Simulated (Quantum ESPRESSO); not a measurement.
# Wannier-interpolated electron–phonon scattering in Al (Fm-3m), part 2 of 6

Wanted: λ, Tc and ρ(T) of Al (Fm-3m) from Quantum ESPRESSO and EPW.

Quantum ESPRESSO 7.5; DFT PBE, scalar-relativistic, plane waves, PseudoDojo 0.4.1 norm-conserving pseudopotentials.

So far. Step 2 (Relaxation): The volume ends at 16.44 Å³ an atom, -1.0 % from the start. Step 3 (Ground state): The Fermi level lies at 8.004 eV and the pressure is 0 GPa.

## (4) Phonons on the coarse mesh

ph.x gives the dynamical matrices and the changes of the potential on a coarse q mesh, which EPW interpolates.

Contents of ph.in:

```
phonons
&inputph
   prefix = 'x'
   outdir = './tmp'
   tr2_ph = 1.0d-14
   fildyn = 'x.dyn'
   fildvscf = 'dvscf'
   ldisp = .true.
   nq1 = 4
   nq2 = 4
   nq3 = 4
   alpha_mix(1) = 0.5
   amass(1) = 26.9815
/
```

Launch:

```
$ OMP_NUM_THREADS=1 mpirun -n 8 ph.x -nk 8 -in ph.in > ph.out
```

The program printed:

```text
[banner, memory and clock lines left out]
Program PHONON v.7.5

     ./tmp/x.save/

     IMPORTANT: XC functional enforced from input :
     Exchange-correlation= PBE
                           (   1   4   3   4   0   0   0)
     Any further DFT definition will be discarded
     Please, verify this is what you really want

     G-vector sticks info

     Reading collected, re-writing distributed wavefunctions in ./tmp/

     Dynamical matrices for ( 4, 4, 4)  uniform grid of q-points
     (   8 q-points):
       N         xq(1)         xq(2)         xq(3)
       1   0.000000000   0.000000000   0.000000000
       2   0.176776695   0.176776695  -0.176776695
       3  -0.353553391  -0.353553391   0.353553391
       4   0.353553391   0.000000000   0.000000000
       5  -0.176776695  -0.530330086   0.530330086
       6   0.000000000  -0.353553391   0.353553391
       7  -0.707106781   0.000000000   0.000000000
       8  -0.707106781   0.353553391   0.000000000

     Number and degeneracy of irreps per q-point
       N         xq(1)         xq(2)         xq(3)   N irreps
       1   0.000000000   0.000000000   0.000000000       1
        3
       2   0.176776695   0.176776695  -0.176776695       2
        1   2
       3  -0.353553391  -0.353553391   0.353553391       2
        1   2
       4   0.353553391   0.000000000   0.000000000       2
        1   2
       5  -0.176776695  -0.530330086   0.530330086       3
     No degeneracy
       6   0.000000000  -0.353553391   0.353553391       3
     No degeneracy
       7  -0.707106781   0.000000000   0.000000000       2
        1   2
       8  -0.707106781   0.353553391   0.000000000       2
        1   2

     Saving dvscf to file. Distribute only q points, not irreducible representations.

     Calculation of q =    0.0000000   0.0000000   0.0000000

     phonons

     bravais-lattice index     =            0
     lattice parameter (alat)  =       5.3933  a.u.
     unit-cell volume          =     110.9277 (a.u.)^3
     number of atoms/cell      =            1
     number of atomic types    =            1
     kinetic-energy cut-off    =      40.0000  Ry
     charge density cut-off    =     160.0000  Ry
     convergence threshold     =      1.0E-14
     beta                      =       0.5000
     number of iterations used =            4
     Exchange-correlation= PBE
                           (   1   4   3   4   0   0   0)

     celldm(1)=    5.39326  celldm(2)=    0.00000  celldm(3)=    0.00000
     celldm(4)=    0.00000  celldm(5)=    0.00000  celldm(6)=    0.00000

     crystal axes: (cart. coord. in units of alat)
               a(1) = (  0.0000  0.7071  0.7071 )
               a(2) = (  0.7071  0.0000  0.7071 )
               a(3) = (  0.7071  0.7071  0.0000 )

     reciprocal axes: (cart. coord. in units 2 pi/alat)
               b(1) = ( -0.7071  0.7071  0.7071 )
               b(2) = (  0.7071 -0.7071  0.7071 )
               b(3) = (  0.7071  0.7071 -0.7071 )

     Atoms inside the unit cell:

     Cartesian axes

     site n.  atom      mass           positions (alat units)
        1  Al     26.9815   tau(    1) = (    0.00000    0.00000    0.00000  )

     Computing dynamical matrix for
                    q = (   0.0000000   0.0000000   0.0000000 )

     49 Sym.Ops. (with q -> -q+G )

     G cutoff =  117.8864  (   3767 G-vectors)     FFT grid: ( 24, 24, 24)

     number of k points=   145  Marzari-Vanderbilt smearing, width (Ry)=  0.0200

     PseudoPot. # 1 for Al read from file:
     ./pseudo/Al.upf
     Pseudo is Norm-conserving + core correction, Zval =  3.0
     Using radial grid of 1876 points,  6 beta functions with:
                l(1) =   0
                l(2) =   0
                l(3) =   1
                l(4) =   1
                l(5) =   2
                l(6) =   2

     Mode symmetry, O_h (m-3m)  point group:

     Atomic displacements:
     There are    1 irreducible representations

     Representation     1      3 modes -  To be done

     Alpha used in Ewald sum =   1.8000

     Representation #   1 modes #   1   2   3

     Self-consistent Calculation

     Pert. #  1: Fermi energy shift (Ry) =    -6.0315E-26     6.2693E-38
     Pert. #  2: Fermi energy shift (Ry) =     8.6165E-26     2.5077E-37
     Pert. #  3: Fermi energy shift (Ry) =     5.1699E-26    -3.7616E-37

      thresh= 1.000E-02 alpha_mix =  0.500 |ddv_scf|^2 =  2.290E-08

     Pert. #  1: Fermi energy shift (Ry) =     1.2322E-24    -4.8979E-40
     Pert. #  2: Fermi energy shift (Ry) =     1.1546E-24    -2.4489E-40
     Pert. #  3: Fermi energy shift (Ry) =    -1.0340E-25     1.2245E-39

      thresh= 1.513E-05 alpha_mix =  0.500 |ddv_scf|^2 =  4.280E-09

     Pert. #  1: Fermi energy shift (Ry) =    -6.8932E-26     1.2245E-40
     Pert. #  2: Fermi energy shift (Ry) =    -3.4466E-25    -5.3571E-41
     Pert. #  3: Fermi energy shift (Ry) =    -4.3082E-25    -1.2245E-40

      thresh= 6.542E-06 alpha_mix =  0.500 |ddv_scf|^2 =  2.432E-11

     Pert. #  1: Fermi energy shift (Ry) =    -2.5849E-25     2.2959E-41
     Pert. #  2: Fermi energy shift (Ry) =     1.0340E-25    -5.7397E-41
     Pert. #  3: Fermi energy shift (Ry) =    -4.4806E-25     1.9132E-41

      thresh= 4.931E-07 alpha_mix =  0.500 |ddv_scf|^2 =  9.801E-14

     Pert. #  1: Fermi energy shift (Ry) =     8.6165E-26    -2.8699E-42
     Pert. #  2: Fermi energy shift (Ry) =     6.5485E-25     7.1746E-42
     Pert. #  3: Fermi energy shift (Ry) =    -3.2743E-25    -2.3915E-42

      thresh= 3.131E-08 alpha_mix =  0.500 |ddv_scf|^2 =  1.376E-14

     Pert. #  1: Fermi energy shift (Ry) =    -3.6189E-25    -9.5662E-43
     Pert. #  2: Fermi energy shift (Ry) =     7.5825E-25     1.9132E-42
     Pert. #  3: Fermi energy shift (Ry) =    -4.1359E-25     4.7831E-43

      thresh= 1.173E-08 alpha_mix =  0.500 |ddv_scf|^2 =  5.810E-18

     End of self-consistent calculation

     Convergence has been achieved

     Number of q in the star =    1
     List of q in the star:
          1   0.000000000   0.000000000   0.000000000

     Diagonalizing the dynamical matrix

     q = (    0.000000000   0.000000000   0.000000000 )

 **************************************************************************
     freq (    1) =      -0.005686 [THz] =      -0.189652 [cm-1]
     freq (    2) =      -0.005686 [THz] =      -0.189652 [cm-1]
     freq (    3) =      -0.005686 [THz] =      -0.189652 [cm-1]
 **************************************************************************

     Mode symmetry, O_h (m-3m)  point group:

     freq (   1-   3) =         -0.2  [cm-1]   --> T_1u G_15  G_4- I

     Calculation of q =    0.1767767   0.1767767  -0.1767767

     G-vector sticks info

     Title:
[...]
thresh= 1.325E-07 alpha_mix =  0.500 |ddv_scf|^2 =  2.821E-16

     End of self-consistent calculation

     Convergence has been achieved

     Representation #   2 modes #   2   3

     Self-consistent Calculation

      thresh= 1.000E-02 alpha_mix =  0.500 |ddv_scf|^2 =  3.481E-08

      thresh= 1.866E-05 alpha_mix =  0.500 |ddv_scf|^2 =  7.303E-09

      thresh= 8.546E-06 alpha_mix =  0.500 |ddv_scf|^2 =  1.774E-10

      thresh= 1.332E-06 alpha_mix =  0.500 |ddv_scf|^2 =  6.150E-13

[...]
End of self-consistent calculation

     Convergence has been achieved

     Number of q in the star =    3
     List of q in the star:
          1  -0.707106781  -0.000000000   0.000000000
          2   0.000000000  -0.000000000  -0.707106781
          3  -0.000000000  -0.707106781   0.000000000

     Diagonalizing the dynamical matrix

     q = (   -0.707106781   0.000000000   0.000000000 )

 **************************************************************************
     freq (    1) =       5.907426 [THz] =     197.050529 [cm-1]
     freq (    2) =       5.907426 [THz] =     197.050529 [cm-1]
     freq (    3) =       9.569909 [THz] =     319.217818 [cm-1]
 **************************************************************************

     Mode symmetry, D_4h(4/mmm) point group:

     freq (   1-   2) =        197.1  [cm-1]   --> E_u  X_5' M_5'
     freq (   3-   3) =        319.2  [cm-1]   --> A_2u X_4' M_4'

     Calculation of q =   -0.7071068   0.3535534   0.0000000

     G-vector sticks info

     Title:
     phonons

     bravais-lattice index     =            0
     lattice parameter (alat)  =       5.3933  a.u.
     unit-cell volume          =     110.9277 (a.u.)^3
     number of atoms/cell      =            1
     number of atomic types    =            1
     number of electrons       =         3.00
     number of Kohn-Sham states=            6
     kinetic-energy cutoff     =      40.0000  Ry
     charge density cutoff     =     160.0000  Ry
     Exchange-correlation= PBE
                           (   1   4   3   4   0   0   0)

     celldm(1)=   5.393264  celldm(2)=   0.000000  celldm(3)=   0.000000
     celldm(4)=   0.000000  celldm(5)=   0.000000  celldm(6)=   0.000000

     crystal axes: (cart. coord. in units of alat)
               a(1) = (   0.000000   0.707107   0.707107 )
               a(2) = (   0.707107   0.000000   0.707107 )
               a(3) = (   0.707107   0.707107   0.000000 )

     reciprocal axes: (cart. coord. in units 2 pi/alat)
               b(1) = ( -0.707107  0.707107  0.707107 )
               b(2) = (  0.707107 -0.707107  0.707107 )
               b(3) = (  0.707107  0.707107 -0.707107 )

     PseudoPot. # 1 for Al read from file:
     ./pseudo/Al.upf
     Pseudo is Norm-conserving + core correction, Zval =  3.0
     Using radial grid of 1876 points,  6 beta functions with:
[...]
l(5) =   2
                l(6) =   2

     atomic species   valence    mass     pseudopotential
     Al                3.00    26.98150     Al( 1.00)

     48 Sym. Ops., with inversion, found

   Cartesian axes

     site n.     atom                  positions (alat units)
         1        Al     tau(   1) = (   0.0000000   0.0000000   0.0000000  )

     number of k points=  1178  Marzari-Vanderbilt smearing, width (Ry)=  0.0200

     Number of k-points >= 100: set verbosity='high' to print them.

     Dense  grid:     3767 G-vectors     FFT dimensions: (  24,  24,  24)

     The potential is recalculated from file :
     ./tmp/_ph0/x.q_8/x.save/charge-density

     Starting wfcs are    4 atomic +    2 random wfcs

     Band Structure Calculation
     Davidson diagonalization with overlap

     ethr =  3.33E-10,  avg # of iterations = 18.8

     End of band structure calculation

     Number of k-points >= 100: set verbosity='high' to print the bands.

     the Fermi energy is     8.0039 ev

     Writing config to output data dir ./tmp/_ph0/x.q_8/x.save/ :
     XML data file

     phonons

     bravais-lattice index     =            0
     lattice parameter (alat)  =       5.3933  a.u.
     unit-cell volume          =     110.9277 (a.u.)^3
     number of atoms/cell      =            1
     number of atomic types    =            1
     kinetic-energy cut-off    =      40.0000  Ry
     charge density cut-off    =     160.0000  Ry
     convergence threshold     =      1.0E-14
     beta                      =       0.5000
     number of iterations used =            4
     Exchange-correlation= PBE
                           (   1   4   3   4   0   0   0)

     celldm(1)=    5.39326  celldm(2)=    0.00000  celldm(3)=    0.00000
     celldm(4)=    0.00000  celldm(5)=    0.00000  celldm(6)=    0.00000

     crystal axes: (cart. coord. in units of alat)
               a(1) = (  0.0000  0.7071  0.7071 )
               a(2) = (  0.7071  0.0000  0.7071 )
               a(3) = (  0.7071  0.7071  0.0000 )

     reciprocal axes: (cart. coord. in units 2 pi/alat)
               b(1) = ( -0.7071  0.7071  0.7071 )
               b(2) = (  0.7071 -0.7071  0.7071 )
               b(3) = (  0.7071  0.7071 -0.7071 )

     Atoms inside the unit cell:

     Cartesian axes

     site n.  atom      mass           positions (alat units)
        1  Al     26.9815   tau(    1) = (    0.00000    0.00000    0.00000  )

     Computing dynamical matrix for
                    q = (  -0.7071068   0.3535534   0.0000000 )

      8 Sym.Ops. (no q -> -q+G )

     G cutoff =  117.8864  (   3767 G-vectors)     FFT grid: ( 24, 24, 24)

     number of k points=  1178  Marzari-Vanderbilt smearing, width (Ry)=  0.0200

     PseudoPot. # 1 for Al read from file:
     ./pseudo/Al.upf
     Pseudo is Norm-conserving + core correction, Zval =  3.0
     Using radial grid of 1876 points,  6 beta functions with:
                l(1) =   0
                l(2) =   0
                l(3) =   1
                l(4) =   1
                l(5) =   2
                l(6) =   2

     Mode symmetry, D_2d (-42m) point group:

     Atomic displacements:
     There are    2 irreducible representations

     Representation     1      1 modes -  To be done

     Representation     2      2 modes -  To be done

     Alpha used in Ewald sum =   1.8000

     Representation #   1 mode #   1

     Self-consistent Calculation

[...]
thresh= 5.526E-07 alpha_mix =  0.500 |ddv_scf|^2 =  4.542E-14

      thresh= 2.131E-08 alpha_mix =  0.500 |ddv_scf|^2 =  7.015E-15

     End of self-consistent calculation

     Convergence has been achieved

     Representation #   2 modes #   2   3

     Self-consistent Calculation

      thresh= 1.000E-02 alpha_mix =  0.500 |ddv_scf|^2 =  7.877E-07

      thresh= 8.875E-05 alpha_mix =  0.500 |ddv_scf|^2 =  8.626E-09

      thresh= 9.288E-06 alpha_mix =  0.500 |ddv_scf|^2 =  2.008E-09

      thresh= 4.481E-06 alpha_mix =  0.500 |ddv_scf|^2 =  5.149E-12

      thresh= 2.269E-07 alpha_mix =  0.500 |ddv_scf|^2 =  2.697E-14

      thresh= 1.642E-08 alpha_mix =  0.500 |ddv_scf|^2 =  4.626E-15

     End of self-consistent calculation

     Convergence has been achieved

     Number of q in the star =    6
     List of q in the star:
          1  -0.707106781   0.353553391  -0.000000000
          2   0.707106781   0.000000000   0.353553391
          3   0.707106781  -0.000000000  -0.353553391
          4   0.707106781  -0.353553391   0.000000000
          5   0.353553391  -0.000000000  -0.707106781
          6  -0.353553391  -0.000000000   0.707106781

     Diagonalizing the dynamical matrix

     q = (   -0.707106781   0.353553391   0.000000000 )

 **************************************************************************
     freq (    1) =       6.533414 [THz] =     217.931238 [cm-1]
     freq (    2) =       8.109271 [THz] =     270.496165 [cm-1]
     freq (    3) =       8.109271 [THz] =     270.496165 [cm-1]
 **************************************************************************

     Mode symmetry, D_2d (-42m) point group:

     freq (   1-   1) =        217.9  [cm-1]   --> B_2  X_3  W_2
     freq (   2-   3) =        270.5  [cm-1]   --> E    X_5  W_3
```

It took 1.8 min on 8 MPI ranks of Arm Neoverse V2, shared host.

Numbers from this step:

| Quantity | Value |
| --- | --- |
| lowest frequency off the zone centre | 111.6 cm⁻¹ |
| largest magnitude of the acoustic modes at the zone centre, before the sum rule | 0.1897 cm⁻¹ |

Frequencies at the irreducible wavevectors:

```csv
q1,q2,q3,star,mode 1 (cm⁻¹),mode 2 (cm⁻¹),mode 3 (cm⁻¹)
0,0,0,1,-0.2,-0.2,-0.2
0,0,0.25,8,111.6,111.6,230.7
0,0,-0.5,4,140.1,140.1,321
0,0.25,0.25,6,139.4,139.4,241.9
0,0.25,-0.5,24,173.1,221.3,295.1
0,0.25,-0.25,12,155.4,216.6,276.6
0,-0.5,-0.5,3,197.1,197.1,319.2
0.25,-0.5,-0.25,6,217.9,270.5,270.5
```

The lowest mode off the zone centre lies at 112 cm⁻¹ and the highest of all solved modes at 321 cm⁻¹, so the solved wavevectors are stable. The acoustic modes at the centre lie within 0.19 cm⁻¹ of zero before the sum rule is imposed.

## (5) Bands for the check

Bands on a path serve later as the test of the Wannier interpolation; inside the frozen window, points that lie on the coarse mesh match by construction, and those between them test it.

Contents of bands.in:

```
&control
   calculation = 'bands'
   prefix = 'x'
   outdir = './tmp'
   pseudo_dir = './pseudo'
   verbosity = 'high'
/
&system
   ibrav = 0
   nat = 1
   ntyp = 1
   ecutwfc = 40.0
   occupations = 'smearing'
   smearing = 'mv'
   degauss = 0.02
   nbnd = 15
/
&electrons
   conv_thr = 1.0d-10
/
ATOMIC_SPECIES
 Al     26.9815  Al.upf
CELL_PARAMETERS angstrom
     0.000000000    2.018077400    2.018077400
     2.018077400    0.000000000    2.018077400
     2.018077400    2.018077400    0.000000000
ATOMIC_POSITIONS crystal
 Al     0.000000000   0.000000000   0.000000000
K_POINTS crystal
43
 0.37500000 0.37500000 0.75000000 0.02325581
 0.34821429 0.34821429 0.69642857 0.02325581
 0.32142857 0.32142857 0.64285714 0.02325581
 0.29464286 0.29464286 0.58928571 0.02325581
[the list of k-points goes on]
```

Launch:

```
$ OMP_NUM_THREADS=1 mpirun -n 8 pw.x -nk 8 -in bands.in > bands.out
```

The program printed:

```text
[banner, memory and clock lines left out]
[...]
number of Kohn-Sham states=           15
     number of k points=    43  Marzari-Vanderbilt smearing, width (Ry)=  0.0200
```

Elapsed: 1.3 s, on 8 MPI ranks; 9.5 s of CPU time.

## (6) States on the coarse mesh

Wannier functions need the states on a full uniform k mesh, and the couplings need it to be a multiple of the q mesh.

Contents of nscf.in:

```
&control
   calculation = 'nscf'
   prefix = 'x'
   outdir = './tmp'
   pseudo_dir = './pseudo'
   verbosity = 'high'
/
&system
   ibrav = 0
   nat = 1
   ntyp = 1
   ecutwfc = 40.0
   occupations = 'smearing'
   smearing = 'mv'
   degauss = 0.02
   nbnd = 15
/
&electrons
   conv_thr = 1.0d-11
/
ATOMIC_SPECIES
 Al     26.9815  Al.upf
CELL_PARAMETERS angstrom
     0.000000000    2.018077400    2.018077400
     2.018077400    0.000000000    2.018077400
     2.018077400    2.018077400    0.000000000
ATOMIC_POSITIONS crystal
 Al     0.000000000   0.000000000   0.000000000
K_POINTS crystal
1728
 0.00000000 0.00000000 0.00000000 0.00057870
 0.00000000 0.00000000 0.08333333 0.00057870
 0.00000000 0.00000000 0.16666667 0.00057870
 0.00000000 0.00000000 0.25000000 0.00057870
[the list of k-points goes on]
```

Launch:

```
$ OMP_NUM_THREADS=1 mpirun -n 8 pw.x -nk 8 -in nscf.in > nscf.out
```

The program printed:

```text
[banner, memory and clock lines left out]
[...]
number of Kohn-Sham states=           15
     the Fermi energy is     7.8604 ev
```

Wall time 22 s (8 MPI ranks); 2.9 min of CPU time.

This step gave:

| Item | Value |
| --- | --- |
| Fermi energy | 7.860 eV |

(Part 2 of 6 ends here.)

[The logs of pw.x and epw.x are selected lines.]

[Logs are printed without paths, hosts, clocks, repeated set-up lines and the standing remarks that a program may print on its own settings, such as how far it seeks lower states.]

[Hosts, paths, dates, database ids (printed as entryN), source tags and the programs' standing remarks are cut or masked in the printed files.]
